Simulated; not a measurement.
## Simulated STM of Cu(531)

Aim: Tersoff-Hamann images and vacuum spectra of Cu(531).

Main program and level: unnamed code; plane-wave DFT, PBE-D3(BJ), built-in PAW, in the first sound run; inputs show where later runs differ.

## Step 1: Starting point

The cell holds 11 atoms: 11 Cu. Its edges and angles: a = 4.421 Å, b = 4.421 Å, c = 23.102 Å, α = 90.0°, β = 90.0°, γ = 99.6°. Vacuum lies along c.

## Step 2: Relaxing the slab

The structure is relaxed first, because levels and dipoles at a surface follow the positions of the outer atoms.

input.yaml

```yaml
crystal:
  lattice:
    - [4.42132899, 0.0, 0.0]
    - [-0.73688816, 4.35948917, 0.0]
    - [0.0, 0.0, 23.1020137191]
  atoms:
    - { symbol: Cu, position: [0.77142857, 0.62857143, 0.3679332938] }
    - { symbol: Cu, position: [0.02857143, 0.17142857, 0.394346635] }
    - { symbol: Cu, position: [0.28571429, 0.71428571, 0.4207599763] }
    - { symbol: Cu, position: [0.54285714, 0.25714286, 0.4471733175] }
    - { symbol: Cu, position: [0.8, 0.8, 0.4735866588] }
    - { symbol: Cu, position: [0.05714286, 0.34285714, 0.5] }
    - { symbol: Cu, position: [0.31428571, 0.88571429, 0.5264133412] }
    - { symbol: Cu, position: [0.57142857, 0.42857143, 0.5528266825] }
    - { symbol: Cu, position: [0.82857143, 0.97142857, 0.5792400237] }
    - { symbol: Cu, position: [0.08571429, 0.51428571, 0.605653365] }
    - { symbol: Cu, position: [0.34285714, 0.05714286, 0.6320667062] }
kpoints:
  mp_grid: { grid: [7, 7, 1] }
hamiltonian:
  xc: pbe
  dispersion: d3bj
scf:
  occupations: { method: fermi_dirac, width: 0.1 }
  convergence: { dr2_threshold: 1.0e-08 }
efield:
  axis: 3
  dipole_correction: true
  ramp_position: 0.97
  ramp_width: 0.06
relax:
  f_tol: 0.015
  max_steps: 90
  constraints: [{ sites: [0, 1, 2] }]
output:
  write_potential: true
  write_density: true
  volumetric_format: npy
```

The run is started by

```bash
> dft run input.yaml --threads 4 --pin off --max-ram 6144MiB --backend cpu --events-out ev --progress --plain --runs-dir out
```

Numbers of over 12 decimals in the logs are rounded to 6 here.

What it wrote:

```text
Engine: dft, aarch64-unknown-linux-gnu
Pseudopotentials: kind: paw
Pseudopotential: Cu, paw, valence charge 19, recommended cutoff 420 eV (normal), Cu.paw
Functional definition: PBE
  parameter kappa = 0.804
  parameter beta = 0.066725
  exchange = pbe_x(kappa = kappa, mu = beta*pi^2/3)
  correlation = pbe_c(beta = beta)
Crystal: 11 atoms, lattice volume = 445.285 Å³
Basis set: ecut = 420 eV, 8763 PW (Γ), exchange–correlation on 60×60×320 points (8 copies of the dense FFT grid, shifted against one another)
Bands: 126, of which v1, the nominal top of the filled ones, is band 105 counted from 1 (104 counted from 0)
Symmetry: 1 space group operations
k-points: 25 of 49 (time reversal used)
Non-local potential: Cu, projectors of the file, l = 0: 3, l = 1: 2, l = 2: 3, l = 3: 1
PAW form: soft (Blöchl's): semilocal exchange-correlation on the pseudo side does not see the compensation charge
PAW one-centre angular grid: Cu, 590 points (default); XC on 64 Gauss nodes
Initial density: superposition of atomic densities (neutral atoms: chi_scale 0, normalization atom), corrected by the library's trained network
Initial wavefunctions: pseudopotential atomic-orbital guess
Functional: x = pbe(κ = 0.804, μ = 0.219515), c = pbe(β = 0.066725)
SCF iter   1: F=—  HF=-72877.176404 eV  |F-HF|=—  |Δ(HF+E_count)|=         —  Δρ=2.31e-3  dr2=1.57e-2  ethr=1.77e-3  p=-0.000 e·Å  D=-4.00e-10 V/Å  ΔV_dip=0.00 eV  dr2_dipole=2.17e-8  V_vac-E_F(+/−)=4.21/4.21 eV  ⟨swp⟩=7.9  Hψ=13529  notcnv=0  defer=133
efield: sawtooth ramp at fractional position 0.9700 (set: `efield.ramp_position`, or a place that a band, a saddle search or an elastic batch's reference lends), width 0.0600; the density the first Hamiltonian is built on has a dipole p = -0.000 e·Å; the dipole correction subtracts the counter field D = -4.00e-10 V/Å, which shifts the + side's vacuum level by +0.00 eV against the − side's; the planar-averaged density in the ramp window peaks in size at 1.7e-5 e/Å³
preconditioner: auto → LDOS  [metal: Δε(μ)=0.026 eV  Ē_g=7.651 eV  σ=0.100 eV  W_gap=0.06  n_scr=112 (ndim 8)  ℏωp=19.4 eV  f_vac=0.646  D(μ)=3.63/eV (n_scr^D=8)  β→1.0]
SCF iter   2: F=—  HF=-72877.222104 eV  |F-HF|=—  |Δ(HF+E_count)|=   4.57e-2  Δρ=6.74e-3  dr2=1.16e-1  ethr=7.50e-6  p=0.000 e·Å  D=4.29e-6 V/Å  ΔV_dip=-0.00 eV  dr2_dipole=1.93e-7  V_vac-E_F(+/−)=4.15/4.15 eV  ⟨swp⟩=3.0  Hψ=7939  notcnv=0  defer=251
SCF iter   3: F=—  HF=-72877.197990 eV  |F-HF|=—  |Δ(HF+E_count)|=   2.41e-2  Δρ=1.08e-3  dr2=2.88e-3  ethr=7.50e-6  p=0.000 e·Å  D=4.18e-6 V/Å  ΔV_dip=-0.00 eV  dr2_dipole=1.01e-8  V_vac-E_F(+/−)=4.18/4.18 eV  ⟨swp⟩=2.0  Hψ=5799  notcnv=0  defer=251
SCF iter   4: F=—  HF=-72877.197060 eV  |F-HF|=—  |Δ(HF+E_count)|=   9.31e-4  Δρ=5.12e-4  dr2=7.62e-4  ethr=1.38e-6  p=-0.000 e·Å  D=-5.25e-6 V/Å  ΔV_dip=0.00 eV  dr2_dipole=7.52e-11  V_vac-E_F(+/−)=4.17/4.17 eV  ⟨swp⟩=2.0  Hψ=5045  notcnv=0  defer=251
SCF iter   5: F=—  HF=-72877.197120 eV  |F-HF|=—  |Δ(HF+E_count)|=   5.99e-5  Δρ=5.72e-4  dr2=8.93e-4  ethr=3.64e-7  p=0.000 e·Å  D=8.90e-6 V/Å  ΔV_dip=-0.00 eV  dr2_dipole=1.53e-8  V_vac-E_F(+/−)=4.16/4.16 eV  ⟨swp⟩=2.0  Hψ=5149  notcnv=0  defer=251
SCF iter   6: F=—  HF=-72877.196978 eV  |F-HF|=—  |Δ(HF+E_count)|=   1.42e-4  Δρ=3.84e-5  dr2=6.36e-6  ethr=3.64e-7  p=-0.000 e·Å  D=-7.16e-7 V/Å  ΔV_dip=0.00 eV  dr2_dipole=5.68e-11  V_vac-E_F(+/−)=4.16/4.16 eV  ⟨swp⟩=2.0  Hψ=4263  notcnv=0  defer=251
SCF iter   7: F=—  HF=-72877.196849 eV  |F-HF|=—  |Δ(HF+E_count)|=   1.29e-4  Δρ=2.79e-5  dr2=2.00e-6  ethr=3.04e-9  p=0.000 e·Å  D=1.39e-6 V/Å  ΔV_dip=-0.00 eV  dr2_dipole=2.33e-9  V_vac-E_F(+/−)=4.16/4.16 eV  ⟨swp⟩=3.0  Hψ=6606  notcnv=0  defer=231
SCF iter   8: F=—  HF=-72877.196850 eV  |F-HF|=—  |Δ(HF+E_count)|=   1.14e-6  Δρ=1.04e-5  dr2=3.90e-7  ethr=9.59e-10  p=-0.000 e·Å  D=-3.85e-7 V/Å  ΔV_dip=0.00 eV  dr2_dipole=8.56e-11  V_vac-E_F(+/−)=4.16/4.16 eV  ⟨swp⟩=2.0  Hψ=4374  notcnv=0  defer=231
SCF iter   9: F=—  HF=-72877.196851 eV  |F-HF|=—  |Δ(HF+E_count)|=   6.76e-7  Δρ=5.48e-6  dr2=9.65e-8  ethr=1.87e-10  p=0.000 e·Å  D=5.14e-7 V/Å  ΔV_dip=-0.00 eV  dr2_dipole=8.76e-11  V_vac-E_F(+/−)=4.16/4.16 eV  ⟨swp⟩=2.0  Hψ=4382  notcnv=0  defer=231
SCF iter  10: F=—  HF=-72877.196851 eV  |F-HF|=—  |Δ(HF+E_count)|=   2.55e-7  Δρ=3.67e-6  dr2=4.39e-8  ethr=4.62e-11  p=-0.000 e·Å  D=-1.67e-7 V/Å  ΔV_dip=0.00 eV  dr2_dipole=3.67e-11  V_vac-E_F(+/−)=4.16/4.16 eV  ⟨swp⟩=2.1  Hψ=4414  notcnv=0  defer=231
SCF iter  11: F=-72877.196851 eV  HF=-72877.196851 eV  |F-HF|=1.74e-8  |Δ(HF+E_count)|=   3.14e-8  Δρ=9.84e-7  dr2=6.17e-9  ethr=4.78e-12  p=0.000 e·Å  D=1.40e-7 V/Å  ΔV_dip=-0.00 eV  dr2_dipole=1.48e-13  V_vac-E_F(+/−)=4.16/4.16 eV  ⟨swp⟩=7.6  Hψ=21035  notcnv=0
SCF 1 converged in 11 iterations: F = -72877.196851 eV  dr2 = 6.17e-9
  greatest PAW one-centre occupation: 1.000 electrons in one spin orbital (limit 2), on the Cu atom at site 10 (counted from 0), in its partial waves of l = 0
relax step   1: F+E_penalty+E_count = -72877.19685101 eV  Δ(F+E_penalty+E_count) = +0.000e0 eV  max|allowed force component| = 7.637e-1 eV/Å  Δτ_max = 0.0000 Å  (11 SCF iters, accepted)
Initial density: handed on by an earlier stage of this run
Initial wavefunctions: those handed on with the density
iter 1 solved again at ethr=5.30e-5 eV; its pass at ethr=3.10e-3 eV (dr2=1.11e-1 eV) is discarded
SCF iter   1: F=—  HF=-72877.300298 eV  |F-HF|=—  |Δ(HF+E_count)|=         —  Δρ=5.86e-3  dr2=1.04e-1  ethr=5.30e-5  p=0.000 e·Å  D=5.03e-6 V/Å  ΔV_dip=-0.00 eV  dr2_dipole=2.67e-3  V_vac-E_F(+/−)=4.15/4.15 eV  ⟨swp⟩=2.0  Hψ=11966  notcnv=0  defer=248
efield: sawtooth ramp at fractional position 0.9700 (set: `efield.ramp_position`, or a place that a band, a saddle search or an elastic batch's reference lends), width 0.0600; the density the first Hamiltonian is built on has a dipole p = 0.000 e·Å; the dipole correction subtracts the counter field D = 5.03e-6 V/Å, which shifts the + side's vacuum level by -0.00 eV against the − side's; the planar-averaged density in the ramp window peaks in size at 2.1e-5 e/Å³
preconditioner: auto → LDOS  [metal: Δε(μ)=0.016 eV  Ē_g=7.676 eV  σ=0.100 eV  W_gap=0.04  n_scr=112 (ndim 8)  ℏωp=19.4 eV  f_vac=0.649  D(μ)=3.52/eV (n_scr^D=8)  β→1.0]
SCF iter   2: F=—  HF=-72877.317934 eV  |F-HF|=—  |Δ(HF+E_count)|=   1.76e-2  Δρ=9.06e-3  dr2=2.19e-1  ethr=4.97e-5  p=-0.012 e·Å  D=-5.07e-3 V/Å  ΔV_dip=0.12 eV  dr2_dipole=2.69e-3  V_vac-E_F(+/−)=4.26/4.14 eV  ⟨swp⟩=2.1  Hψ=5625  notcnv=0  defer=248  recentre
[...]
SCF iter  13: F=-72877.314583 eV  HF=-72877.314583 eV  |F-HF|=6.55e-9  |Δ(HF+E_count)|=   3.96e-8  Δρ=6.47e-7  dr2=1.67e-9  ethr=4.78e-12  p=-0.007 e·Å  D=-2.99e-3 V/Å  ΔV_dip=0.07 eV  dr2_dipole=9.79e-13  V_vac-E_F(+/−)=4.19/4.13 eV  ⟨swp⟩=8.2  Hψ=18953  notcnv=0
SCF 3 converged in 13 iterations: F = -72877.314583 eV  dr2 = 1.67e-9
relax step   3: F+E_penalty+E_count = -72877.31458329 eV  Δ(F+E_penalty+E_count) = -4.314e-2 eV  max|allowed force component| = 8.888e-2 eV/Å  Δτ_max = 0.1597 Å  (13 SCF iters, accepted)
SCF iter   1: F=—  HF=-72877.317368 eV  |F-HF|=—  |Δ(HF+E_count)|=         —  Δρ=1.11e-3  dr2=3.15e-3  ethr=3.17e-5  p=-0.007 e·Å  D=-2.99e-3 V/Å  ΔV_dip=0.07 eV  dr2_dipole=3.00e-6  V_vac-E_F(+/−)=4.20/4.13 eV  ⟨swp⟩=3.1  Hψ=5866  notcnv=0  defer=255
efield: sawtooth ramp at fractional position 0.9700 (set: `efield.ramp_position`, or a place that a band, a saddle search or an elastic batch's reference lends), width 0.0600; the density the first Hamiltonian is built on has a dipole p = -0.007 e·Å; the dipole correction subtracts the counter field D = -2.99e-3 V/Å, which shifts the + side's vacuum level by +0.07 eV against the − side's; the planar-averaged density in the ramp window peaks in size at 1.5e-5 e/Å³
preconditioner: auto → LDOS  [metal: Δε(μ)=0.042 eV  Ē_g=7.772 eV  σ=0.100 eV  W_gap=0.10  n_scr=112 (ndim 8)  ℏωp=19.4 eV  f_vac=0.654  D(μ)=3.18/eV (n_scr^D=8)  β→1.0]
SCF iter   2: F=—  HF=-72877.316485 eV  |F-HF|=—  |Δ(HF+E_count)|=   8.83e-4  Δρ=9.78e-4  dr2=2.86e-3  ethr=1.51e-6  p=-0.006 e·Å  D=-2.31e-3 V/Å  ΔV_dip=0.05 eV  dr2_dipole=9.35e-5  V_vac-E_F(+/−)=4.18/4.13 eV  ⟨swp⟩=2.1  Hψ=6221  notcnv=0  defer=254
SCF iter   3: F=—  HF=-72877.316801 eV  |F-HF|=—  |Δ(HF+E_count)|=   3.16e-4  Δρ=1.29e-3  dr2=4.37e-3  ethr=1.37e-6  p=-0.008 e·Å  D=-3.30e-3 V/Å  ΔV_dip=0.08 eV  dr2_dipole=2.87e-5  V_vac-E_F(+/−)=4.21/4.13 eV  ⟨swp⟩=2.0  Hψ=5508  notcnv=0  defer=254
SCF iter   4: F=—  HF=-72877.316144 eV  |F-HF|=—  |Δ(HF+E_count)|=   6.57e-4  Δρ=6.67e-4  dr2=1.16e-3  ethr=1.37e-6  p=-0.008 e·Å  D=-3.17e-3 V/Å  ΔV_dip=0.07 eV  dr2_dipole=2.14e-6  V_vac-E_F(+/−)=4.20/4.13 eV  ⟨swp⟩=2.1  Hψ=3975  notcnv=0  defer=254
SCF iter   5: F=—  HF=-72877.315904 eV  |F-HF|=—  |Δ(HF+E_count)|=   2.41e-4  Δρ=1.91e-4  dr2=9.33e-5  ethr=5.55e-7  p=-0.007 e·Å  D=-2.97e-3 V/Å  ΔV_dip=0.07 eV  dr2_dipole=3.33e-7  V_vac-E_F(+/−)=4.20/4.13 eV  ⟨swp⟩=2.0  Hψ=5280  notcnv=0  defer=254
SCF iter   6: F=—  HF=-72877.315881 eV  |F-HF|=—  |Δ(HF+E_count)|=   2.25e-5  Δρ=3.54e-5  dr2=3.29e-6  ethr=4.46e-8  p=-0.007 e·Å  D=-2.93e-3 V/Å  ΔV_dip=0.07 eV  dr2_dipole=2.94e-8  V_vac-E_F(+/−)=4.20/4.13 eV  ⟨swp⟩=2.0  Hψ=4315  notcnv=0  defer=254
SCF iter   7: F=—  HF=-72877.315792 eV  |F-HF|=—  |Δ(HF+E_count)|=   8.96e-5  Δρ=1.11e-5  dr2=3.68e-7  ethr=1.57e-9  p=-0.007 e·Å  D=-2.91e-3 V/Å  ΔV_dip=0.07 eV  dr2_dipole=1.69e-8  V_vac-E_F(+/−)=4.20/4.13 eV  ⟨swp⟩=2.0  Hψ=5580  notcnv=0  defer=254
SCF iter   8: F=—  HF=-72877.315792 eV  |F-HF|=—  |Δ(HF+E_count)|=   3.07e-7  Δρ=6.86e-6  dr2=1.31e-7  ethr=1.76e-10  p=-0.007 e·Å  D=-2.91e-3 V/Å  ΔV_dip=0.07 eV  dr2_dipole=2.81e-9  V_vac-E_F(+/−)=4.20/4.13 eV  ⟨swp⟩=2.4  Hψ=5317  notcnv=0  defer=254
SCF iter   9: F=-72877.315792 eV  HF=-72877.315792 eV  |F-HF|=2.55e-8  |Δ(HF+E_count)|=   8.89e-8  Δρ=1.18e-6  dr2=5.38e-9  ethr=4.78e-12  p=-0.007 e·Å  D=-2.90e-3 V/Å  ΔV_dip=0.07 eV  dr2_dipole=1.96e-10  V_vac-E_F(+/−)=4.20/4.13 eV  ⟨swp⟩=7.7  Hψ=21601  notcnv=0
SCF 4 converged in 9 iterations: F = -72877.315792 eV  dr2 = 5.38e-9
relax step   4: F+E_penalty+E_count = -72877.31579216 eV  Δ(F+E_penalty+E_count) = -1.209e-3 eV  max|allowed force component| = 6.698e-3 eV/Å  Δτ_max = 0.0227 Å  (9 SCF iters, accepted)
NSCF: frozen V_eff on 25 k-points
the band table was solved once a step of the walk had ended and its energy, with any forces and stress, was formed, with the checks that follow a solve (16850 applications of the Hamiltonian). They found nothing against the state; the energy, forces and stress were not computed again (output.eigenvalues in the input reference)
WARN: The input density's exchange-correlation potential varies sharply where the density is thin. Do not read a vacuum level from v_tot or v_xc, or from such a field of the output density. On a cell that repeats whose density bears no net charge and no dipole along the vacuum's axis use v_es (v_loc + v_h of the components); under efield.dipole_correction with no amplitude use v_es + v_field, which holds any external [...]
SCF converged after 9 iterations
Free energy (F): -72877.315792 eV
Harris-Foulkes:  -72877.315792 eV  (|F-HF|=2.55e-8)
Internal energy: -72877.206148 eV  (E = F + TS)
E sigma→0 (E₀):  -72877.260970 eV
Entropy (-TS):   -0.109644 eV (-9.968 meV/atom)
Fermi energy:    1.979395 eV
Dipole field:    D = -0.002891 V/Å  (p = -0.007113 e·Å, saw-weighted, corrected)
Work function:   Φ+ = 4.1949 eV   Φ− = 4.1281 eV
Levels:          The Fermi level and band energies are counted from a zero that moves with the ramp; work functions are not
--- Per-component energies (eV) ---
  E_band       = -7009.103193
  E_kinetic    = 3298.054956
  E_local      = -451235.325454  (includes V_loc(G=0)·N_el)
  E_nonlocal   = 4309.418940
  E_hartree    = 221442.970601
  E_xc         = -977.238338
  E_vxc        = -1260.311394  (∫ρ·V_xc dr)
  E_paw        = -18311.394328  (= ΣΔE_a)
  E_vpaw       = -5006.852169  (= ΣTr[D̂ρ^β])
  E_aug_tail   = 0.003083  (compensation charges beyond the density's cutoff)
  E_efield     = 0.000010  (sawtooth field / dipole correction)
  E_vefield    = -0.047179  (∫n·V_field dr)
  E_ewald      = 168600.630072
  E_disp       = -4.325690  (pairwise vdW)
  E_smearing   = -0.109644  (= −TS)
  E_closure    = 0.000000  (closes the sum)
  Σ components = -72877.315792   (vs F -72877.315792, Δ=0.00e0)
--- Forces (eV/Å), atoms counted from 1 ---
  atom   1  Cu     0.05932781     0.03464819     0.50800124
  atom   2  Cu     0.00144229     0.00843902    -0.04675158
  atom   3  Cu    -0.06079732    -0.04968825    -0.47001900
  atom   4  Cu    -0.00036525     0.00127119     0.00418263
  atom   5  Cu     0.00227544     0.00327464     0.00543450
  atom   6  Cu     0.00335687     0.00224565     0.00039338
  atom   7  Cu    -0.00185623     0.00062830     0.00669768
  atom   8  Cu    -0.00275290     0.00013482    -0.00258419
  atom   9  Cu    -0.00023467    -0.00297950     0.00058657
  atom  10  Cu     0.00349337    -0.00161421     0.00060777
  atom  11  Cu    -0.00388232     0.00361157    -0.00663435
  max |Σ_I F_I| component: 8.53e-5 eV/Å
--- Band table (eV; the first three rows and the last of 25) ---
  k-point 0: bands = [... 101 lower, 0.5753, 1.9761, 2.0975, 3.3364, 3.4998, 3.5121, 4.4014, 4.8161, ... 17 higher]
  k-point 1: bands = [... 101 lower, 0.6226, 1.2229, 2.2096, 2.6471, 3.1060, 3.7603, 4.5326, 4.7279, ... 17 higher]
  k-point 2: bands = [... 101 lower, 0.5539, 0.8784, 1.4024, 2.5463, 2.7977, 3.5702, 4.0832, 4.5812, ... 17 higher]
  k-point 24: bands = [... 101 lower, 0.5185, 0.8641, 1.2382, 2.4183, 2.7339, 3.0363, 3.7521, 3.8626, ... 17 higher]
--- Relaxed structure (4 steps of the walk, 4 accepted, 0 SCFs on fresh bases) ---
  F+E_penalty+E_count = -72877.31579216 eV   max|allowed force component| = 6.698e-3 eV/Å
  atoms:
    - { symbol: Cu, position: [0.771429, 0.62857143, 0.367933] }
    - { symbol: Cu, position: [0.02857143, 0.171429, 0.394347] }
    - { symbol: Cu, position: [0.28571429, 0.71428571, 0.420760] }
    - { symbol: Cu, position: [0.540218, 0.254180, 0.442732] }
    - { symbol: Cu, position: [0.798004, 0.798750, 0.470252] }
    - { symbol: Cu, position: [0.056032, 0.339378, 0.497244] }
    - { symbol: Cu, position: [0.316307, 0.884788, 0.522622] }
    - { symbol: Cu, position: [0.576349, 0.434305, 0.549997] }
    - { symbol: Cu, position: [0.825582, 0.970365, 0.576072] }
    - { symbol: Cu, position: [0.084476, 0.515203, 0.599470] }
    - { symbol: Cu, position: [0.337624, 0.058514, 0.621370] }
```

Elapsed: 3.3 min, on 4 threads of Arm Neoverse V2, shared host; peak memory 1.8 GiB.

Relaxation path:

```tsv
step	energy less that of the first step (eV)	largest force component (eV/Å)
1	0.0000	0.7637
2	-0.0746	0.4647
3	-0.1177	0.0889
4	-0.1189	0.0067
```

The atoms that moved most (Å):

```tsv
atom	dx	dy	dz	length
Cu11	-0.024	0.006	-0.247	0.248
Cu10	-0.006	0.004	-0.143	0.143
Cu4	-0.009	-0.013	-0.103	0.104
Cu7	0.010	-0.004	-0.088	0.088
Cu5	-0.008	-0.005	-0.077	0.078
Cu9	-0.012	-0.005	-0.073	0.074
Cu8	0.018	0.025	-0.065	0.072
Cu6	-0.002	-0.015	-0.064	0.066
```

Final coordinates:

```cif
data_structure
_symmetry_space_group_name_H-M 'P 1'
_symmetry_Int_Tables_number 1
_cell_length_a 4.4213
_cell_length_b 4.4213
_cell_length_c 23.1020
_cell_angle_alpha 90.000
_cell_angle_beta 90.000
_cell_angle_gamma 99.594
_cell_volume 445.29
loop_
_atom_site_label
_atom_site_type_symbol
_atom_site_fract_x
_atom_site_fract_y
_atom_site_fract_z
_atom_site_occupancy
Cu1 Cu 0.77143 0.62857 0.36793 1
Cu2 Cu 0.02857 0.17143 0.39435 1
Cu3 Cu 0.28571 0.71429 0.42076 1
Cu4 Cu 0.54022 0.25418 0.44273 1
Cu5 Cu 0.79800 0.79875 0.47025 1
Cu6 Cu 0.05603 0.33938 0.49724 1
Cu7 Cu 0.31631 0.88479 0.52262 1
Cu8 Cu 0.57635 0.43431 0.55000 1
Cu9 Cu 0.82558 0.97037 0.57607 1
Cu10 Cu 0.08448 0.51520 0.59947 1
Cu11 Cu 0.33762 0.05851 0.62137 1
```

This step gave:

```
energy at zero smearing        : -72877.2610 eV
work function, upper face      : 4.195 eV
work function, lower face      : 4.128 eV
dipole along the normal        : -0.007113 e·Å
step between the vacuum levels : 0.06680 eV
```

The relaxation took 4 steps and lowered the energy by 0.12 eV; the largest force on the free atoms ends at 0.0067 eV/Å.

The work function of the upper face is 4.19 eV.

[end of part 1 of 3]

[Logs are printed without paths, hosts, clocks, repeated set-up lines and the standing remarks that a program may print on its own settings, such as how far it seeks lower states.]

[Hosts, paths, dates, database ids (printed as entryN), source tags and the programs' standing remarks are cut or masked in the printed files.]
